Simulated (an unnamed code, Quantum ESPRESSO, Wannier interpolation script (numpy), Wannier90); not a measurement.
# 1T MnI2 monolayer: intrinsic Hall effects

Wanted: a Wannier model of 1T MnI2 monolayer with spin–orbit coupling, checked against the run, and its Hall response.

Calculated with the unnamed code; PBE with U = 4 eV on Mn, plane waves, spinors with spin–orbit coupling; Wannier interpolation.

## (1) Starting point

The cell holds 3 atoms: 1 Mn and 2 I. Cell: a = 3.814 Å, b = 3.814 Å, c = 16.210 Å, α = 90.0°, β = 90.0°, γ = 120.0°. own sheet built from covalent radii, 13 A of vacuum; start for a relaxation. Vacuum lies along c.

As a file:

```cif
data_structure
_symmetry_space_group_name_H-M 'P 1'
_symmetry_Int_Tables_number 1
_cell_length_a 3.8142
_cell_length_b 3.8142
_cell_length_c 16.2100
_cell_angle_alpha 90.000
_cell_angle_beta 90.000
_cell_angle_gamma 120.000
_cell_volume 204.23
loop_
_atom_site_label
_atom_site_type_symbol
_atom_site_fract_x
_atom_site_fract_y
_atom_site_fract_z
_atom_site_occupancy
Mn1 Mn 0.00000 0.00000 0.50000 1
I2 I 0.33333 0.66667 0.59896 1
I3 I 0.66667 0.33333 0.40104 1
```

 

## (2) Coarse relaxation

The built sheet is only a guess, so atoms and in-plane cell are relaxed first, cheaply: no spin–orbit coupling and a coarse mesh. The height of the cell is held.

input.yaml reads:

```yaml
crystal:
  lattice:
    - [3.81416, 0.0, 0.0]
    - [-1.90708, 3.303159, 0.0]
    - [0.0, 0.0, 16.21]
  atoms:
    - { symbol: Mn, position: [0.0, 0.0, 0.5], spin: 4.0 }
    - { symbol: I, position: [0.33333333, 0.66666667, 0.5989564] }
    - { symbol: I, position: [0.66666667, 0.33333333, 0.4010436] }
magnetization:
  spin_polarized: true
kpoints:
  mp_grid: { grid: [5, 5, 1] }
scf:
  occupations: { method: fermi_dirac, width: 0.05 }
  max_iter: 100
  lower_state_search: "off"
hamiltonian:
  xc: pbe
  hubbard:
    sites: [{ species: Mn, l: d, u_eff: 4.0 }]
    projectors: ortho-atomic
  pseudopotentials: { kind: paw, paw: { folder: soft_1 } }
relax:
  adjacent_minimum: "off"
  f_tol: 0.05
  max_steps: 40
  cell: { fix: [c, alpha, beta] }
```

Launch:

```
$ dft run input.yaml --threads 4 --pin off --max-ram 10240MiB --backend cpu --events-out ev --progress --plain --runs-dir out
```

Numbers of over 12 decimals in the logs are rounded to 6 here.

The program printed:

```text
Engine: dft, aarch64-unknown-linux-gnu
Pseudopotentials: kind: paw
Pseudopotential: Mn, paw, valence charge 15, recommended cutoff 420 eV (normal), soft_1/Mn.paw
Pseudopotential: I, paw, valence charge 17, recommended cutoff 420 eV (normal), soft_1/I.paw
Functional definition: PBE
  parameter kappa = 0.804
  parameter beta = 0.066725
[...]
F+E_penalty+E_count = -18925.55010866 eV   max|allowed force component| = 1.222e-3 eV/Å   (the final SCF, on the basis selected at the relaxed cell)
  cell:  # Å, volume = 250.5330 Å³
    - [4.224503, 0, 0]
    - [-2.112252, 3.658527, 0]
    - [0, 0, 16.21]
  atoms:
    - { symbol: Mn, position: [0, 0, 0.5] }
    - { symbol: I, position: [0.333333, 0.666667, 0.603336] }
    - { symbol: I, position: [0.666667, 0.333333, 0.396664] }
[key lines of the parts left out:]
SCF converged after 8 iterations
Magnetization: 5.0000 μB (27.0000 up, 22.0000 down)
Free energy (F): -18925.550109 eV
Fermi energy:    0.361191 eV
P = ⅓ Tr σ = 0.0157 GPa (0.157 kbar)
```

It took 44 s on 4 threads of Arm Neoverse N1, shared host; peak memory 0.59 GiB.

Relaxation path:

```
step  energy less that of the first step (eV)  largest force component (eV/Å)  pressure (GPa)  volume (Å³)
   1                                   0.0000                          1.6572            5.26       204.23
   2                                  -0.5711                          0.0359            1.48       216.08
   3                                  -0.7562                          0.0559            0.55       236.93
   4                                  -0.7799                          0.0255            0.10       246.80
   5                                  -0.7805                          0.0064            0.00       248.73
  6*                                  -0.7918                          0.0047            0.08       248.73
   7                                  -0.7924                          0.0012            0.02       250.53
  8*                                  -0.7925                          0.0012            0.02       250.53
```

Relaxation steps marked * repeat the geometry before them on a plane-wave basis chosen anew for their cell, so energy and pressure can jump there.

The run keeps the 12 symmetry operations that it works with, so distortions that break them were not tested.

```
cell as run  before  after   change
      a (Å)   3.814  4.225  +10.8 %
      b (Å)   3.814  4.225  +10.8 %
```

The atoms that moved most (Å, along periodic axes as changes of fractional coordinates times the final cell, across vacuum about the mean position):

```
atom     dx     dy      dz  length
  I2  0.000  0.000   0.071   0.071
  I3  0.000  0.000  -0.071   0.071
```

Final coordinates:

```
Mn I
1.0
     4.22450    0.00000    0.00000
    -2.11225    3.65853    0.00000
     0.00000    0.00000   16.21000
Mn I
1 2
Direct
  0.00000 0.00000 0.50000
  0.33333 0.66667 0.60334
  0.66667 0.33333 0.39666
```

## (3) Relaxation

A finer mesh and a tighter force limit carry the relaxation on; a new start also renews the basis for the changed cell.

input.yaml, the sections that differ from step 2:

```yaml
crystal:
  lattice:
    - [4.2245032358, 0.0, 0.0]
    - [-2.1122516179, 3.6585271206, 0.0]
    - [0.0, 0.0, 16.21]
  atoms:
    - { symbol: Mn, position: [0.0, 0.0, 0.5], spin: 4.0 }
    - { symbol: I, position: [0.3333333333, 0.6666666667, 0.6033358349] }
    - { symbol: I, position: [0.6666666667, 0.3333333333, 0.3966641651] }
kpoints:
  mp_grid: { grid: [7, 7, 1] }
relax:
  adjacent_minimum: "off"
  f_tol: 0.01
  max_steps: 60
  cell: { fix: [c, alpha, beta] }
# magnetization, scf, hamiltonian: as in step 2
```

The program printed:

```text
[...]
Crystal: 3 atoms, lattice volume = 250.533 Å³
Basis set: ecut = 420 eV, 4837 PW (Γ), exchange–correlation on 60×60×240 points (8 copies of the dense FFT grid, shifted against one another)
Bands: 32, of which v1, the nominal top of the filled ones, is band 25 counted from 1 (24 counted from 0)
Symmetry: 12 space group operations
[...]
Occupation matrices written to <dir>
--- Relaxed structure (1 steps of the walk, 1 accepted, 1 SCFs on fresh bases) ---
[...]
cell:  # Å, volume = 250.5330 Å³
    - [4.224503, 0.0, 0.0]
    - [-2.112252, 3.658527, 0.0]
    - [0.0, 0.0, 16.21]
  atoms:
    - { symbol: Mn, position: [0.0, 0.0, 0.500000] }
    - { symbol: I, position: [0.333333, 0.666667, 0.6033358349] }
    - { symbol: I, position: [0.666667, 0.333333, 0.3966641651] }
[key lines of the parts left out:]
SCF converged after 7 iterations
Magnetization: 5.0000 μB (27.0000 up, 22.0000 down)
Free energy (F): -18925.553901 eV
Fermi energy:    0.359311 eV
P = ⅓ Tr σ = 0.0056 GPa (0.056 kbar)
```

The job ended after 16 s (4 threads; peak memory 0.62 GiB).

Little changed from the start: no atom moved by 0.005 Å and no cell edge by 0.1 %.

The relaxations use PAW potentials, the runs below norm-conserving ones.

## (4) Self-consistent run

Anomalous and spin Hall currents need spin–orbit coupling here, so the states are spinors from the start. The run fixes the density and the energy scale for the windows of the Wannier step. With the coupling on, the direction of the moments lowers the symmetry and decides which components may be finite. A path through the zone is solved too, as a test for the model.

Starting order: parallel moments, majority spin along (0.00, 0.00, 1.00).

input.yaml reads:

```yaml
crystal:
  lattice:
    - [4.2245032358, 0.0, 0.0]
    - [-2.1122516179, 3.6585271206, 0.0]
    - [0.0, 0.0, 16.21]
  atoms:
    - { symbol: Mn, position: [0.0, 0.0, 0.5], spin: 4.0, spin_axis: [0.0, 0.0, 1.0] }
    - { symbol: I, position: [0.3333333333, 0.6666666667, 0.6033358349] }
    - { symbol: I, position: [0.6666666667, 0.3333333333, 0.3966641651] }
kpoints:
  mp_grid: { grid: [6, 6, 1] }
  band_path:
    path:
      - [0.0, 0.0, 0.0]
      - [0.5, 0.0, 0.0]
      - [0.3333333333, 0.3333333333, 0.0]
      - [0.0, 0.0, 0.0]
    npoints: 15
scf:
  occupations: { method: fermi_dirac, width: 0.05 }
  n_extra_bands: 9
  max_iter: 120
  lower_state_search: "off"
hamiltonian:
  xc: pbe
  pseudopotentials: { kind: nc_fr }
  hubbard: { sites: [{ species: Mn, l: d, u_eff: 4.0 }] }
magnetization:
  noncollinear: true
  spin_orbit: true
basis:
  ecutwfc: 1040.0
output:
  write_bands: true
  eigenvalues: true
checkpoint:
  write: ck
```

The program printed:

```text
Warning: basis.ecutwfc = 1040 eV is below the records' recommended 1306.14654 eV, and the density's cutoff is lower with it unless basis.ecutrho_ratio is high enough to keep the records' density cutoff: compare with a run at a higher cutoff
[...]
Crystal: 3 atoms, lattice volume = 250.533 Å³
Basis set: ecut = 1040 eV, 19033 PW (Γ)
Bands: 38, of which v1, the nominal top of the filled ones, is band 29 counted from 1 (28 counted from 0)
Symmetry: 6 space group operations + 6 with time reversal
[...]
k-points: 7 of 36 (time reversal used)
Projection manifold: j_resolved (fully-relativistic pseudo-atomic orbitals)
[...]
Starting moments: Σ|m| = 4 μB on 1 of 3 sites
[...]
SCF iter   1: F=—  HF=-3668.152285 eV  |F-HF|=—  |Δ(HF+E_count)|=         —  Δρ=5.57e-2  dr2=3.16e-1  dr2_m=1.78e0  ethr=1.14e-3  |M|=5.00e0 ∫|m|=5.00e0 μB  |m|>n=8.8e-2 m-floor=8.8e-2 τ_xc=0.0e0 mc-row=8.8e-2  β_m=1.00  ⟨swp⟩=1.0  Hψ=2063  notcnv=0
[...]
spin=Noncollinear: Resta preconditioning applied to the charge; magnetization (m_x, m_y, m_z) channels mix plain (no charge-response kernel on spin).
SCF iter   2: F=—  HF=-3668.770101 eV  |F-HF|=—  |Δ(HF+E_count)|=   6.18e-1  Δρ=8.93e-3  dr2=1.55e-1  dr2_m=1.34e-2  ethr=1.09e-3  |M|=5.00e0 ∫|m|=5.00e0 μB  |m|>n=7.0e-2 m-floor=7.5e-2 τ_xc=8.9e-4 mc-row=7.5e-2 uncertified=70680  β_m=1.00  ⟨swp⟩=3.6  Hψ=593  notcnv=0
[...]
SCF iter   5: F=—  HF=-3668.837008 eV  |F-HF|=—  |Δ(HF+E_count)|=   1.02e-2  Δρ=3.45e-4  dr2=2.10e-4  dr2_m=2.94e-5  ethr=1.11e-5  |M|=5.00e0 ∫|m|=5.00e0 μB  |m|>n=1.5e-2 m-floor=2.1e-2 τ_xc=2.9e-3 mc-row=2.1e-2 uncertified=9806  β_m=0.30  ⟨swp⟩=2.3  Hψ=458  notcnv=0  defer=19
[...]
spin-set hold released at iteration 5 (site moments contracting): the magnetisation degrees of freedom join the quasi-Newton model from the next iteration; the mixer history was flushed
SCF iter   6: F=—  HF=-3668.841297 eV  |F-HF|=—  |Δ(HF+E_count)|=   4.29e-3  Δρ=2.07e-4  dr2=7.58e-5  dr2_m=1.46e-5  ethr=7.23e-7  |M|=5.00e0 ∫|m|=5.00e0 μB  |m|>n=2.9e-2 m-floor=3.0e-2 τ_xc=3.4e-3 mc-row=3.0e-2 uncertified=12170  β_m=0.65  ⟨swp⟩=2.6  Hψ=397  notcnv=0  defer=19
[...]
SCF iter  11: F=-3668.845472 eV  HF=-3668.845472 eV  |F-HF|=2.56e-8  |Δ(HF+E_count)|=   3.07e-7  Δρ=6.34e-6  dr2=2.92e-8  dr2_m=4.79e-8  ethr=1.78e-10  |M|=5.00e0 ∫|m|=5.00e0 μB  |m|>n=0.0e0 m-floor=0.0e0 τ_xc=9.0e-3 mc-row=0.0e0 uncertified=4472  ⟨swp⟩=3.7  Hψ=765  notcnv=0
SCF 1 converged in 11 iterations: F = -3668.845472 eV  dr2 = 2.92e-8
NSCF: frozen V_eff on 46 k-points
SCF converged after 11 iterations
Magnetization: |M| = 4.9984 μB,  M = (+0.0000, +0.0000, +4.9984) μB
Absolute magnetization: 5.0036 μB (∫|m|)
  site 0: m = (+0.0000, +0.0000, +4.6723) μB, |m| = 4.6723 μB  (R = 1.22 Å)
  site 1: m = (+0.0000, -0.0000, +0.0380) μB, |m| = 0.0380 μB  (R = 1.22 Å)
  site 2: m = (+0.0000, +0.0000, +0.0380) μB, |m| = 0.0380 μB  (R = 1.22 Å)
Free energy (F): -3668.845472 eV
[...]
Internal energy: -3668.845472 eV  (E = F + TS)
E sigma→0 (E₀):  -3668.845472 eV
Fermi energy:    -0.158358 eV
[...]
--- Hubbard shell moments (per corrected site; Tr N, ν in electrons; μ in μ_B) ---
  shell 0: Tr N=5.2333  μ_S=(-0.0000, -0.0000, +4.7530)  μ_L=(+0.0000, +0.0000, +0.0187)  μ=(-0.0000, +0.0000, +4.7717)  ν=0.0253 along (-0.000, +0.000, +1.000)
--- Band table (eV; the first three rows and the last of 7) ---
  k-point 0: bands = [... 25 lower, -2.1294, -1.8760, -1.8036, -1.4583, 1.5503, 1.5942, 1.5993, 1.6385, ... 5 higher]
  k-point 1: bands = [... 25 lower, -2.3528, -2.2358, -2.1302, -1.7325, 1.5210, 1.7974, 1.8733, 1.9257, ... 5 higher]
  k-point 2: bands = [... 25 lower, -2.8282, -2.6953, -2.1647, -1.8413, 1.3358, 1.6580, 1.8966, 1.9724, ... 5 higher]
  k-point 6: bands = [... 25 lower, -3.0026, -2.8990, -2.4418, -2.2600, 1.7790, 1.8801, 1.9322, 2.0284, ... 5 higher]
Occupation matrices written to <dir>
```

It took 2.7 min on 4 threads; peak memory 3.9 GiB.

In the SCF lines HF is the Harris–Foulkes energy and dr2 the Hartree energy of the density residual, in eV; the loop may stop once dr2 is under the threshold and the program's other checks hold. Hψ counts applications of the Hamiltonian.

Read from the output:

* Fermi energy: -0.1584 eV
* gap, the smaller of mesh and path: 2.676 eV
* magnetization: 4.998 μB

Spin moment about the atom, smooth weight 0.5 Å wide by atom:

```
atom  x (μB)  y (μB)  z (μB)  size
 Mn1    0.00    0.00    4.28  4.28
  I2    0.00    0.00    0.04  0.04
  I3    0.00    0.00    0.04  0.04
```

The run ends ferromagnetic, in the typed pattern.

The cutoff lies under the one recommended for these potentials, to save time; total energies need not be converged at it.

## (5) Topological invariants

The run restarts from the converged density, follows the filled states over planes of the zone, and reads parities where the symmetry of the state allows it.

Edit input.yaml of step 4 so:

```diff
@@ -11,9 +11,2 @@
   mp_grid: { grid: [6, 6, 1] }
-  band_path:
-    path:
-      - [0.0, 0.0, 0.0]
-      - [0.5, 0.0, 0.0]
-      - [0.3333333333, 0.3333333333, 0.0]
-      - [0.0, 0.0, 0.0]
-    npoints: 15
 scf:
@@ -32,6 +25,5 @@
   ecutwfc: 1040.0
+checkpoint:
+  read: ck
 output:
-  write_bands: true
-  eigenvalues: true
-checkpoint:
-  write: ck
+  topological_invariants: true
```

The program printed:

```text
[...]
Crystal: 3 atoms, lattice volume = 250.533 Å³
Basis set: ecut = 1040 eV, 19033 PW (Γ)
Bands: 38, of which v1, the nominal top of the filled ones, is band 29 counted from 1 (28 counted from 0)
Symmetry: 6 space group operations + 6 with time reversal
[...]
k-points: 7 of 36 (time reversal used)
[...]
the run has no time-reversal symmetry; each plane has a Chern number C
  bands 29 and 30 are separated throughout the plane, as estimated from the states at the SCF's k-points
  smallest direct gap kept (no minimum is searched for): 3.0086 eV, known to 7.1e-4 eV, at k = (0.0000, 0.0000, 0.0000) in reciprocal vectors
  plane       C
  k3 = 0      0
[key lines of the parts left out:]
Converged-ψ floor refinement (derivative, response, wavefunction or occupation consumer): ⟨swp⟩=8.4  Hψ=1127  notcnv=0
SCF converged after 3 iterations
Magnetization: |M| = 4.9984 μB,  M = (+0.0000, +0.0000, +4.9984) μB
Free energy (F): -3668.845472 eV
Fermi energy:    -0.158340 eV
```

Wall time 1.9 min (4 threads); peak memory 3 GiB; 7.5 min of CPU time.

Planes of the zone:

```
normal   place          result
    b3  centre  Chern number 0
```

All planes carry Chern number 0, so the filled bands give no quantised Hall current.

## (6) Overlaps and projections

Hall sums need up to millions of k-points, far too many to solve directly. Wannier functions carry the Hamiltonian from a coarse mesh to any point. States in the frozen window are kept exactly on the mesh, and the wide outer window gives the s and p orbitals states to project on.

Trial orbitals: Mn 4s, Mn 3d, I 5s and I 5p (28 spinor functions). The windows are counted from -0.12 eV, midway between the highest filled and the lowest empty state of the run before: outer to 10.0 eV above it, frozen to 2.2 eV.

Edit input.yaml of step 5 so:

```diff
@@ -27,3 +27,12 @@
   read: ck
+  post_process_only: true
 output:
-  topological_invariants: true
+  wannier:
+    kmesh: [4, 4, 1]
+    projections:
+      - { species: Mn, l: s, shell: 4 }
+      - { species: Mn, l: d, shell: 3 }
+      - { species: I, l: s, shell: 5 }
+      - { species: I, l: p, shell: 5 }
+    seedname: w
+    disentanglement: { window: [-14.08, 9.88], frozen_window: [-14.08, 2.04] }
```

The program printed:

```text
[...]
davidson cushion auto → off  (block headroom 9 ≥ Hubbard manifold empty extent 5; pin scf.eigensolver.cushion to override)
Crystal: 3 atoms, lattice volume = 250.533 Å³
Basis set: ecut = 1040 eV, 19033 PW (Γ)
Bands: 38, of which v1, the nominal top of the filled ones, is band 29 counted from 1 (28 counted from 0)
Symmetry: 6 space group operations + 6 with time reversal
[...]
k-points: 7 of 36 (time reversal used)
Projection manifold: j_resolved (fully-relativistic pseudo-atomic orbitals)
[...]
SCF 1: post-processed at a frozen density
[...]
WARN: eigensolver did not converge (k=0): 2 band(s) unlocked after 20 sweeps at ethr=1.00e-12 eV (storage-precision floor; scheduled 1.00e-12 eV) (lowest unlocked band 36, counted from 0; max residual 7.70e-5 eV among the unlocked bands, 7.70e-5 eV over every band; other slots of this pass that fall short are told together in one closing line; warning suppressed until the next SCF loop or pass starts)
WARN: eigensolver did not converge in 6 slots of this pass, the one above among them; of largest residual over every band (k=4): 2 band(s) unlocked (lowest unlocked band 36, counted from 0; max residual 2.24e-2 eV among the unlocked bands, 2.24e-2 eV over every band); of lowest unlocked band (k=1): band 35
the Wannier pass solved 6 of the 16 points of its mesh, and has the states at the others by symmetry: states obtained by the crystal's operations at points that were solved too leave a residual of 3.44e-13 eV (read by the count's bands and the next), within 1.67e-5 eV
[...]
post-processed at a frozen density (a non-self-consistent diagonalisation pass)
Frozen density: held to its close (this run's Kohn–Sham map moves it by 1.002 times the closing residual that it is held to, a close tighter than 2.5e-8 e/Å³ being held as that figure; up to 4 times is held)
Magnetization: |M| = 4.9984 μB,  M = (+0.0000, -0.0000, +4.9984) μB
Absolute magnetization: 5.0036 μB (∫|m|)
  site 0: m = (+0.0000, +0.0000, +4.6723) μB, |m| = 4.6723 μB  (R = 1.22 Å)
  site 1: m = (+0.0000, -0.0000, +0.0380) μB, |m| = 0.0380 μB  (R = 1.22 Å)
  site 2: m = (+0.0000, +0.0000, +0.0380) μB, |m| = 0.0380 μB  (R = 1.22 Å)
Free energy (F): -3668.845472 eV
[...]
Internal energy: -3668.845472 eV  (E = F + TS)
E sigma→0 (E₀):  -3668.845472 eV
Fermi energy:    -0.158358 eV
[...]
--- Hubbard shell moments (per corrected site; Tr N, ν in electrons; μ in μ_B) ---
  shell 0: Tr N=5.2333  μ_S=(-0.0000, +0.0000, +4.7530)  μ_L=(-0.0000, +0.0000, +0.0187)  μ=(-0.0000, +0.0000, +4.7717)  ν=0.0253 along (-0.000, +0.000, +1.000)
--- Band table (eV; the first three rows and the last of 7) ---
  k-point 0: bands = [... 25 lower, -2.1294, -1.8760, -1.8036, -1.4583, 1.5503, 1.5942, 1.5993, 1.6385, ... 5 higher]
  k-point 1: bands = [... 25 lower, -2.3528, -2.2358, -2.1302, -1.7325, 1.5210, 1.7974, 1.8733, 1.9257, ... 5 higher]
  k-point 2: bands = [... 25 lower, -2.8282, -2.6953, -2.1647, -1.8413, 1.3358, 1.6580, 1.8966, 1.9724, ... 5 higher]
  k-point 6: bands = [... 25 lower, -3.0026, -2.8990, -2.4418, -2.2600, 1.7790, 1.8801, 1.9322, 2.0284, ... 5 higher]
```

Elapsed: 3.9 min, on 4 threads; peak memory 3.6 GiB; 15 min of CPU time.

The run warns that some states missed the solver's threshold; the test on the path below shows whether that reached the model.

The run wrote the overlaps, projections and energies for the next step.

[end of part 1 of 2]

[Logs and program files are shortened in this print: banners, set-up blocks, solver, clock and traceback lines can be left out without a mark of their own.]

[Logs are printed without paths, hosts, clocks, repeated set-up lines and the standing remarks that a program may print on its own settings, such as how far it seeks lower states.]

[Hosts, paths, dates, database ids (printed as entryN), source tags and the programs' standing remarks are cut or masked in the printed files.]

[Where a cell is said to come from a database of computed structures, the database is the Materials Project.]

[Lattice constants of own cells that a recipe calls measured were typed without a cited source.]

[This study's Quantum ESPRESSO runs used version 7.5.]
